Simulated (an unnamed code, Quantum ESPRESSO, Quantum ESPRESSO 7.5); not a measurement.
# Work function of Pt(111), 5 layers, one monolayer of C on hcp sites

How much energy does it take to lift an electron out of Pt(111), 5 layers, one monolayer of C on hcp sites, and how far do the settings matter?

Calculated with Quantum ESPRESSO 7.5; plane-wave DFT, PBE, GBRV ultrasoft pseudopotentials (geometry and cross-check by the unnamed code with PAW datasets; geometry under PBE).

### Step 1. The starting structure

The cell holds 6 atoms: 5 Pt and 1 C. Cell: a = 2.772 Å, b = 2.772 Å, c = 28.053 Å, α = 90.0°, β = 90.0°, γ = 60.0°. It derives from Pt. Vacuum lies along c.

Structure file:

```cif
data_structure
_symmetry_space_group_name_H-M 'P 1'
_symmetry_Int_Tables_number 1
_cell_length_a 2.7719
_cell_length_b 2.7719
_cell_length_c 28.0529
_cell_angle_alpha 90.000
_cell_angle_beta 90.000
_cell_angle_gamma 60.000
_cell_volume 186.66
loop_
_atom_site_label
_atom_site_type_symbol
_atom_site_fract_x
_atom_site_fract_y
_atom_site_fract_z
_atom_site_occupancy
Pt1 Pt 0.66667 0.66667 0.29587 1
Pt2 Pt 0.00000 0.00000 0.37655 1
Pt3 Pt 0.33333 0.33333 0.45722 1
Pt4 Pt 0.66667 0.66667 0.53790 1
Pt5 Pt 0.00000 0.00000 0.61858 1
C6 C 0.66667 0.66667 0.66814 1
```

### Step 2. Relaxation with the unnamed code

The geometry comes first, from a plane-wave PAW code, so that the later runs on this slab share one structure.

The input, input.yaml:

```yaml
crystal:
  lattice:
    - [2.7718585823, 0.0, 0.0]
    - [1.3859292911, 2.4004999479, 0.0]
    - [0.0, 0.0, 28.0528522209]
  atoms:
    - { symbol: Pt, position: [0.6666666667, 0.6666666667, 0.2958700932] }
    - { symbol: Pt, position: [0.0, 0.0, 0.3765468471] }
    - { symbol: Pt, position: [0.3333333333, 0.3333333333, 0.457223601] }
    - { symbol: Pt, position: [0.6666666667, 0.6666666667, 0.5379003549] }
    - { symbol: Pt, position: [0.0, 0.0, 0.6185771088] }
    - { symbol: C, position: [0.6666666667, 0.6666666667, 0.6681422498] }
kpoints:
  mp_grid: { grid: [12, 12, 1] }
hamiltonian:
  xc: pbe
scf:
  occupations: { method: fermi_dirac, width: 0.1 }
  convergence: { dr2_threshold: 1.0e-08 }
efield:
  axis: 3
  dipole_correction: true
  ramp_position: 0.97
  ramp_width: 0.04
relax:
  f_tol: 0.01
  constraints: [{ sites: [0, 1, 2] }]
output:
  write_potential: true
  write_density: true
  volumetric_format: npy
```

Started as:

```console
dft run input.yaml --threads 4 --pin off --max-ram 8192MiB --backend cpu --events-out ev --progress --plain --runs-dir out
```

Numbers of over 12 decimals in the logs are rounded to 6 here.

What it wrote:

```text
Engine: dft, aarch64-unknown-linux-gnu
Pseudopotentials: kind: paw
Pseudopotential: Pt, paw, valence charge 18, recommended cutoff 420 eV (normal), Pt.paw
Pseudopotential: C, paw, valence charge 4, recommended cutoff 420 eV (normal), C.paw
Functional definition: PBE
  parameter kappa = 0.804
  parameter beta = 0.066725
  exchange = pbe_x(kappa = kappa, mu = beta*pi^2/3)
  correlation = pbe_c(beta = beta)
Crystal: 6 atoms, lattice volume = 186.659 Å³
Basis set: ecut = 420 eV, 3681 PW (Γ), exchange–correlation on 40×40×384 points (8 copies of the dense FFT grid, shifted against one another)
Bands: 57, of which v1, the nominal top of the filled ones, is band 47 counted from 1 (46 counted from 0)
Symmetry: 6 space group operations
Space group: P3m1 (ITA 156), of the structure as read, at distance tolerance 5.7e-5 Å
k-points: 19 of 144 (time reversal used)
Non-local potential: Pt, projectors of the file, l = 0: 3, l = 1: 2, l = 2: 2, l = 3: 1
Non-local potential: C, projectors of the file, l = 0: 2, l = 1: 2, l = 2: 1
PAW form: soft (Blöchl's): semilocal exchange-correlation on the pseudo side does not see the compensation charge
PAW one-centre angular grid: Pt, 590 points (default); XC on 64 Gauss nodes
PAW one-centre angular grid: C, 110 points (default); XC on 64 Gauss nodes
Initial density: superposition of atomic densities (neutral atoms: chi_scale 0, normalization atom), corrected by the library's trained network
Initial wavefunctions: pseudopotential atomic-orbital guess
Functional: x = pbe(κ = 0.804, μ = 0.219515), c = pbe(β = 0.066725)
SCF iter   1: F=—  HF=-62861.878912 eV  |F-HF|=—  |Δ(HF+E_count)|=         —  Δρ=1.99e-2  dr2=1.03e1  ethr=1.77e-3  p=-0.058 e·Å  D=-5.63e-2 V/Å  ΔV_dip=1.58 eV  dr2_dipole=1.22e0  V_vac-E_F(+/−)=6.63/5.05 eV  ⟨swp⟩=8.2  Hψ=4896  notcnv=0  defer=11
efield: sawtooth ramp at fractional position 0.9700 (set: `efield.ramp_position`, or a place that a band, a saddle search or an elastic batch's reference lends), width 0.0400; the density the first Hamiltonian is built on has a dipole p = -0.058 e·Å; the dipole correction subtracts the counter field D = -5.63e-2 V/Å, which shifts the + side's vacuum level by +1.58 eV against the − side's; the planar-averaged density in the ramp window peaks in size at 1.2e-5 e/Å³
preconditioner: auto → LDOS  [metal: Δε(μ)=0.003 eV  Ē_g=7.880 eV  σ=0.100 eV  W_gap=0.01  n_scr=20 (ndim 8)  ℏωp=20.0 eV  f_vac=0.522  D(μ)=7.59/eV (n_scr^D=66)  β→1.0]
SCF iter   2: F=—  HF=-62861.729909 eV  |F-HF|=—  |Δ(HF+E_count)|=   1.49e-1  Δρ=6.50e-3  dr2=3.97e-1  ethr=1.77e-3  p=-0.051 e·Å  D=-4.93e-2 V/Å  ΔV_dip=1.38 eV  dr2_dipole=1.83e-1  V_vac-E_F(+/−)=6.96/5.58 eV  ⟨swp⟩=2.2  Hψ=1312  notcnv=0  defer=27
SCF iter   3: F=—  HF=-62861.721844 eV  |F-HF|=—  |Δ(HF+E_count)|=   8.07e-3  Δρ=2.71e-3  dr2=9.00e-2  ethr=4.23e-4  p=-0.052 e·Å  D=-5.02e-2 V/Å  ΔV_dip=1.41 eV  dr2_dipole=6.51e-3  V_vac-E_F(+/−)=6.97/5.57 eV  ⟨swp⟩=2.2  Hψ=1638  notcnv=0  defer=28
SCF iter   4: F=—  HF=-62861.716636 eV  |F-HF|=—  |Δ(HF+E_count)|=   5.21e-3  Δρ=1.34e-3  dr2=1.23e-2  ethr=9.57e-5  p=-0.050 e·Å  D=-4.82e-2 V/Å  ΔV_dip=1.35 eV  dr2_dipole=3.80e-4  V_vac-E_F(+/−)=6.99/5.64 eV  ⟨swp⟩=2.0  Hψ=1685  notcnv=0  defer=28
SCF iter   5: F=—  HF=-62861.714216 eV  |F-HF|=—  |Δ(HF+E_count)|=   2.42e-3  Δρ=3.78e-4  dr2=7.98e-4  ethr=1.31e-5  p=-0.050 e·Å  D=-4.85e-2 V/Å  ΔV_dip=1.36 eV  dr2_dipole=1.66e-4  V_vac-E_F(+/−)=6.99/5.63 eV  ⟨swp⟩=2.9  Hψ=1899  notcnv=0  defer=28
SCF iter   6: F=—  HF=-62861.714264 eV  |F-HF|=—  |Δ(HF+E_count)|=   4.78e-5  Δρ=1.36e-4  dr2=1.23e-4  ethr=8.48e-7  p=-0.050 e·Å  D=-4.85e-2 V/Å  ΔV_dip=1.36 eV  dr2_dipole=2.56e-7  V_vac-E_F(+/−)=6.99/5.63 eV  ⟨swp⟩=1.8  Hψ=1262  notcnv=0  defer=28
SCF iter   7: F=—  HF=-62861.714218 eV  |F-HF|=—  |Δ(HF+E_count)|=   4.65e-5  Δρ=6.33e-5  dr2=2.29e-5  ethr=1.31e-7  p=-0.050 e·Å  D=-4.84e-2 V/Å  ΔV_dip=1.36 eV  dr2_dipole=1.45e-7  V_vac-E_F(+/−)=6.99/5.63 eV  ⟨swp⟩=1.7  Hψ=1182  notcnv=0  defer=28
SCF iter   8: F=—  HF=-62861.714217 eV  |F-HF|=—  |Δ(HF+E_count)|=   9.45e-7  Δρ=1.66e-5  dr2=1.70e-6  ethr=2.44e-8  p=-0.050 e·Å  D=-4.84e-2 V/Å  ΔV_dip=1.36 eV  dr2_dipole=1.13e-8  V_vac-E_F(+/−)=6.99/5.63 eV  ⟨swp⟩=1.9  Hψ=1337  notcnv=0  defer=28
SCF iter   9: F=—  HF=-62861.714566 eV  |F-HF|=—  |Δ(HF+E_count)|=   3.49e-4  Δρ=8.64e-6  dr2=3.90e-7  ethr=1.81e-9  p=-0.050 e·Å  D=-4.85e-2 V/Å  ΔV_dip=1.36 eV  dr2_dipole=1.05e-8  V_vac-E_F(+/−)=6.99/5.63 eV  ⟨swp⟩=2.2  Hψ=1633  notcnv=0  defer=27
SCF iter  10: F=—  HF=-62861.714566 eV  |F-HF|=—  |Δ(HF+E_count)|=   1.30e-7  Δρ=3.95e-6  dr2=1.22e-7  ethr=4.15e-10  p=-0.050 e·Å  D=-4.85e-2 V/Å  ΔV_dip=1.36 eV  dr2_dipole=3.33e-11  V_vac-E_F(+/−)=6.99/5.63 eV  ⟨swp⟩=2.2  Hψ=1591  notcnv=0  defer=27
SCF iter  11: F=—  HF=-62861.714566 eV  |F-HF|=—  |Δ(HF+E_count)|=   3.11e-8  Δρ=1.67e-6  dr2=3.82e-8  ethr=1.30e-10  p=-0.050 e·Å  D=-4.85e-2 V/Å  ΔV_dip=1.36 eV  dr2_dipole=2.28e-11  V_vac-E_F(+/−)=6.99/5.63 eV  ⟨swp⟩=2.1  Hψ=1436  notcnv=0  defer=27
SCF iter  12: F=-62861.714566 eV  HF=-62861.714566 eV  |F-HF|=9.09e-9  |Δ(HF+E_count)|=  8.15e-10  Δρ=6.07e-7  dr2=1.44e-9  ethr=1.06e-11  p=-0.050 e·Å  D=-4.85e-2 V/Å  ΔV_dip=1.36 eV  dr2_dipole=1.70e-10  V_vac-E_F(+/−)=6.99/5.63 eV  ⟨swp⟩=8.6  Hψ=7948  notcnv=0
SCF 1 converged in 12 iterations: F = -62861.714566 eV  dr2 = 1.44e-9
  greatest PAW one-centre occupation: 1.000 electrons in one spin orbital (limit 2), on the Pt atom at site 4 (counted from 0), in its partial waves of l = 0
relax step   1: F+E_penalty+E_count = -62861.71456581 eV  Δ(F+E_penalty+E_count) = +0.000e0 eV  max|allowed force component| = 2.282e0 eV/Å  Δτ_max = 0.0000 Å  (12 SCF iters, accepted)
Initial density: handed on by an earlier stage of this run
Initial wavefunctions: those handed on with the density
iter 1 solved again at ethr=1.85e-3 eV; its pass at ethr=3.10e-3 eV (dr2=1.74e0 eV) is discarded
SCF iter   1: F=—  HF=-62861.929422 eV  |F-HF|=—  |Δ(HF+E_count)|=         —  Δρ=1.35e-2  dr2=1.69e0  ethr=1.85e-3  p=-0.050 e·Å  D=-4.85e-2 V/Å  ΔV_dip=1.36 eV  dr2_dipole=7.51e-1  V_vac-E_F(+/−)=6.97/5.61 eV  ⟨swp⟩=1.3  Hψ=4229  notcnv=0  defer=7
[...]
SCF iter   9: F=—  HF=-62861.967880 eV  |F-HF|=—  |Δ(HF+E_count)|=   3.47e-4  Δρ=7.01e-6  dr2=5.82e-7  ethr=2.19e-9  p=-0.022 e·Å  D=-2.11e-2 V/Å  ΔV_dip=0.59 eV  dr2_dipole=1.16e-8  V_vac-E_F(+/−)=6.25/5.66 eV  ⟨swp⟩=2.1  Hψ=1482  notcnv=0  defer=30
SCF iter  10: F=—  HF=-62861.967880 eV  |F-HF|=—  |Δ(HF+E_count)|=   3.25e-7  Δρ=2.68e-6  dr2=7.78e-8  ethr=6.19e-10  p=-0.022 e·Å  D=-2.11e-2 V/Å  ΔV_dip=0.59 eV  dr2_dipole=4.11e-9  V_vac-E_F(+/−)=6.25/5.66 eV  ⟨swp⟩=1.5  Hψ=1200  notcnv=0  defer=30
SCF iter  11: F=-62861.967880 eV  HF=-62861.967880 eV  |F-HF|=2.18e-8  |Δ(HF+E_count)|=   1.70e-8  Δρ=1.19e-6  dr2=7.74e-9  ethr=1.06e-11  p=-0.022 e·Å  D=-2.10e-2 V/Å  ΔV_dip=0.59 eV  dr2_dipole=7.46e-10  V_vac-E_F(+/−)=6.25/5.66 eV  ⟨swp⟩=9.0  Hψ=8189  notcnv=0
SCF 3 converged in 11 iterations: F = -62861.967880 eV  dr2 = 7.74e-9
relax step   3: F+E_penalty+E_count = -62861.96788018 eV  Δ(F+E_penalty+E_count) = -8.158e-2 eV  max|allowed force component| = 2.677e-1 eV/Å  Δτ_max = 0.0873 Å  (11 SCF iters, accepted)
[...]
relax step   4: F+E_penalty+E_count = -62861.97224843 eV  Δ(F+E_penalty+E_count) = -4.368e-3 eV  max|allowed force component| = 6.868e-2 eV/Å  Δτ_max = 0.0416 Å  (10 SCF iters, accepted)
SCF iter   1: F=—  HF=-62861.972235 eV  |F-HF|=—  |Δ(HF+E_count)|=         —  Δρ=4.57e-4  dr2=1.13e-3  ethr=2.49e-6  p=-0.026 e·Å  D=-2.51e-2 V/Å  ΔV_dip=0.70 eV  dr2_dipole=4.65e-4  V_vac-E_F(+/−)=6.36/5.65 eV  ⟨swp⟩=2.3  Hψ=1938  notcnv=0  defer=30
efield: sawtooth ramp at fractional position 0.9700 (set: `efield.ramp_position`, or a place that a band, a saddle search or an elastic batch's reference lends), width 0.0400; the density the first Hamiltonian is built on has a dipole p = -0.026 e·Å; the dipole correction subtracts the counter field D = -2.51e-2 V/Å, which shifts the + side's vacuum level by +0.70 eV against the − side's; the planar-averaged density in the ramp window peaks in size at 3.2e-6 e/Å³
preconditioner: auto → LDOS  [metal: Δε(μ)=0.035 eV  Ē_g=8.007 eV  σ=0.100 eV  W_gap=0.09  n_scr=20 (ndim 8)  ℏωp=20.0 eV  f_vac=0.518  D(μ)=7.70/eV (n_scr^D=66)  β→1.0]
SCF iter   2: F=—  HF=-62861.972173 eV  |F-HF|=—  |Δ(HF+E_count)|=   6.21e-5  Δρ=3.30e-4  dr2=6.97e-4  ethr=1.21e-6  p=-0.025 e·Å  D=-2.44e-2 V/Å  ΔV_dip=0.69 eV  dr2_dipole=2.03e-4  V_vac-E_F(+/−)=6.34/5.66 eV  ⟨swp⟩=2.0  Hψ=1706  notcnv=0  defer=30
SCF iter   3: F=—  HF=-62861.972138 eV  |F-HF|=—  |Δ(HF+E_count)|=   3.42e-5  Δρ=1.01e-4  dr2=7.41e-5  ethr=7.41e-7  p=-0.025 e·Å  D=-2.44e-2 V/Å  ΔV_dip=0.69 eV  dr2_dipole=1.41e-5  V_vac-E_F(+/−)=6.34/5.66 eV  ⟨swp⟩=2.0  Hψ=1544  notcnv=0  defer=30
SCF iter   4: F=—  HF=-62861.972127 eV  |F-HF|=—  |Δ(HF+E_count)|=   1.16e-5  Δρ=2.33e-5  dr2=3.65e-6  ethr=7.88e-8  p=-0.025 e·Å  D=-2.44e-2 V/Å  ΔV_dip=0.68 eV  dr2_dipole=6.72e-7  V_vac-E_F(+/−)=6.34/5.66 eV  ⟨swp⟩=2.3  Hψ=1592  notcnv=0  defer=30
SCF iter   5: F=—  HF=-62861.972464 eV  |F-HF|=—  |Δ(HF+E_count)|=   3.37e-4  Δρ=1.37e-5  dr2=7.64e-7  ethr=3.89e-9  p=-0.025 e·Å  D=-2.43e-2 V/Å  ΔV_dip=0.68 eV  dr2_dipole=6.66e-8  V_vac-E_F(+/−)=6.34/5.66 eV  ⟨swp⟩=2.3  Hψ=1619  notcnv=0  defer=30
SCF iter   6: F=—  HF=-62861.972464 eV  |F-HF|=—  |Δ(HF+E_count)|=   2.26e-7  Δρ=7.08e-6  dr2=4.64e-7  ethr=8.12e-10  p=-0.025 e·Å  D=-2.43e-2 V/Å  ΔV_dip=0.68 eV  dr2_dipole=1.07e-7  V_vac-E_F(+/−)=6.34/5.66 eV  ⟨swp⟩=2.0  Hψ=1567  notcnv=0  defer=30
SCF iter   7: F=—  HF=-62861.972464 eV  |F-HF|=—  |Δ(HF+E_count)|=   3.07e-8  Δρ=2.29e-6  dr2=4.14e-8  ethr=4.93e-10  p=-0.025 e·Å  D=-2.42e-2 V/Å  ΔV_dip=0.68 eV  dr2_dipole=9.41e-9  V_vac-E_F(+/−)=6.34/5.66 eV  ⟨swp⟩=2.0  Hψ=1507  notcnv=0  defer=30
SCF iter   8: F=-62861.972464 eV  HF=-62861.972464 eV  |F-HF|=3.14e-8  |Δ(HF+E_count)|=   2.03e-8  Δρ=7.88e-7  dr2=1.75e-9  ethr=1.06e-11  p=-0.025 e·Å  D=-2.42e-2 V/Å  ΔV_dip=0.68 eV  dr2_dipole=1.07e-13  V_vac-E_F(+/−)=6.34/5.66 eV  ⟨swp⟩=10.3  Hψ=7872  notcnv=0
SCF 5 converged in 8 iterations: F = -62861.972464 eV  dr2 = 1.75e-9
relax step   5: F+E_penalty+E_count = -62861.97246400 eV  Δ(F+E_penalty+E_count) = -2.156e-4 eV  max|allowed force component| = 2.805e-3 eV/Å  Δτ_max = 0.0044 Å  (8 SCF iters, accepted)
NSCF: frozen V_eff on 19 k-points
the band table was solved once a step of the walk had ended and its energy, with any forces and stress, was formed, with the checks that follow a solve (5797 applications of the Hamiltonian). They found nothing against the state; the energy, forces and stress were not computed again (output.eigenvalues in the input reference)
WARN: The output density's exchange-correlation potential varies sharply where the density is thin. Do not read a vacuum level from v_tot or v_xc, or from such a field of the output density. On a cell that repeats whose density bears no net charge and no dipole along the vacuum's axis use v_es (v_loc + v_h of the components); under efield.dipole_correction with no amplitude use v_es + v_field, which holds any externa [...]
SCF converged after 8 iterations
Free energy (F): -62861.972464 eV
Harris-Foulkes:  -62861.972464 eV  (|F-HF|=3.14e-8)
Internal energy: -62861.722705 eV  (E = F + TS)
E sigma→0 (E₀):  -62861.847585 eV
Entropy (-TS):   -0.249759 eV (-41.626 meV/atom)
Fermi energy:    6.518921 eV
Dipole field:    D = -0.024224 V/Å  (p = -0.024989 e·Å, saw-weighted, corrected)
Work function:   Φ+ = 6.3357 eV   Φ− = 5.6562 eV
Levels:          The Fermi level and band energies are counted from a zero that moves with the ramp; work functions are not
--- Per-component energies (eV) ---
  E_band       = -2170.673471
  E_kinetic    = 3274.096245
  E_local      = -191812.318330  (includes V_loc(G=0)·N_el)
  E_nonlocal   = 1027.590508
  E_hartree    = 94181.245204
  E_xc         = -1356.221858
  E_vxc        = -1572.625783  (∫ρ·V_xc dr)
  E_paw        = -47368.559698  (= ΣΔE_a)
  E_vpaw       = -1448.572715  (= ΣTr[D̂ρ^β])
  E_aug_tail   = 0.001025  (compensation charges beyond the density's cutoff)
  E_efield     = 0.000303  (sawtooth field / dipole correction)
  E_vefield    = -1.346078  (∫n·V_field dr)
  E_ewald      = 79192.443896
  E_smearing   = -0.249759  (= −TS)
  E_closure    = -0.000000  (closes the sum)
  Σ components = -62861.972464   (vs F -62861.972464, Δ=0.00e0)
--- Forces (eV/Å), atoms counted from 1 ---
  atom   1  Pt    -0.00000000    -0.00000000    -0.51039272
  atom   2  Pt     0.00000000    -0.00000000     0.12527295
  atom   3  Pt     0.00000000    -0.00000000     0.38578594
  atom   4  Pt    -0.00000000    -0.00000000    -0.00121175
  atom   5  Pt    -0.00000000    -0.00000000     0.00280456
  atom   6  C     -0.00000000    -0.00000000    -0.00225232
  max |Σ_I F_I| component: 6.66e-6 eV/Å
--- Band table (eV; the first three rows and the last of 19) ---
  k-point 0: bands = [... 43 lower, 4.9204, 5.2144, 5.2144, 5.8271, 5.8271, 6.4287, 6.4287, 6.5756, ... 6 higher]
  k-point 1: bands = [... 43 lower, 4.7918, 5.2358, 5.2469, 5.5535, 5.8296, 6.3347, 6.4416, 7.0239, ... 6 higher]
  k-point 2: bands = [... 43 lower, 4.6684, 4.8837, 5.2268, 5.7862, 5.8250, 6.4708, 6.7520, 7.5781, ... 6 higher]
  k-point 18: bands = [... 43 lower, 5.8613, 6.1299, 6.1839, 6.2376, 7.9523, 9.9602, 11.2833, 11.4083, ... 6 higher]
--- Relaxed structure (5 steps of the walk, 5 accepted, 0 SCFs on fresh bases) ---
  F+E_penalty+E_count = -62861.97246400 eV   max|allowed force component| = 2.805e-3 eV/Å
  atoms:
    - { symbol: Pt, position: [0.666667, 0.666667, 0.295870] }
    - { symbol: Pt, position: [-2.1587669922548903e-17, -2.1587669922548894e-17, 0.3765468471] }
    - { symbol: Pt, position: [0.333333, 0.333333, 0.457223601] }
    - { symbol: Pt, position: [0.666667, 0.666667, 0.540860] }
    - { symbol: Pt, position: [-1.7039224580712817e-17, -2.3861892593384906e-17, 0.629094] }
    - { symbol: C, position: [0.666667, 0.666667, 0.671402] }
```

Elapsed: 24 s, on 4 threads of Arm Neoverse V2, shared host; peak memory 0.57 GiB.

Step by step:

| step | energy less that of the first step (eV) | largest force component (eV/Å) |
| --- | --- | --- |
| 1 | 0.0000 | 2.2817 |
| 2 | -0.1717 | 0.8365 |
| 3 | -0.2533 | 0.2677 |
| 4 | -0.2577 | 0.0687 |
| 5 | -0.2579 | 0.0028 |

Forces are held to the 6 operations that the run works with; a distortion that breaks them can't arise in this run.

The atoms that moved most (Å):

| atom | dx | dy | dz | length |
| --- | --- | --- | --- | --- |
| Pt5 | 0.000 | 0.000 | 0.295 | 0.295 |
| C6 | 0.000 | 0.000 | 0.091 | 0.091 |
| Pt4 | 0.000 | 0.000 | 0.083 | 0.083 |

Final coordinates:

```xyz
6
Lattice="2.7719 0.0000 0.0000 1.3859 2.4005 0.0000 0.0000 0.0000 28.0529" Properties=species:S:1:pos:R:3
Pt    2.7719    1.6003    8.3000
Pt    0.0000    0.0000   10.5632
Pt    1.3859    0.8002   12.8264
Pt    2.7719    1.6003   15.1727
Pt    0.0000    0.0000   17.6479
C     2.7719    1.6003   18.8348
```

The relaxation lowers the energy by 43 meV an atom. Held were the atoms numbered 1, 2 and 3; the forces quoted are those on the free ones.

This step gave:

- free energy: -62861.9725 eV
- energy at zero smearing: -62861.8476 eV
- smearing term TS: 0.2498 eV
- Fermi energy: 6.519 eV
- symmetry operations: 6
- work function of the upper face: 6.336 eV
- work function of the lower face: 5.656 eV
- dipole along the normal: -0.02499 e·Å

[end of part 1 of 6]

[Logs are printed without paths, hosts, clocks, repeated set-up lines and the standing remarks that a program may print on its own settings, such as how far it seeks lower states.]

[Hosts, paths, dates, database ids (printed as entryN), source tags and the programs' standing remarks are cut or masked in the printed files.]

[Maps of the electrostatic potential energy from the unnamed code leave out the sawtooth potential of an applied field or a dipole correction, so their vacuum need not be flat; planar profiles and work functions include it.]
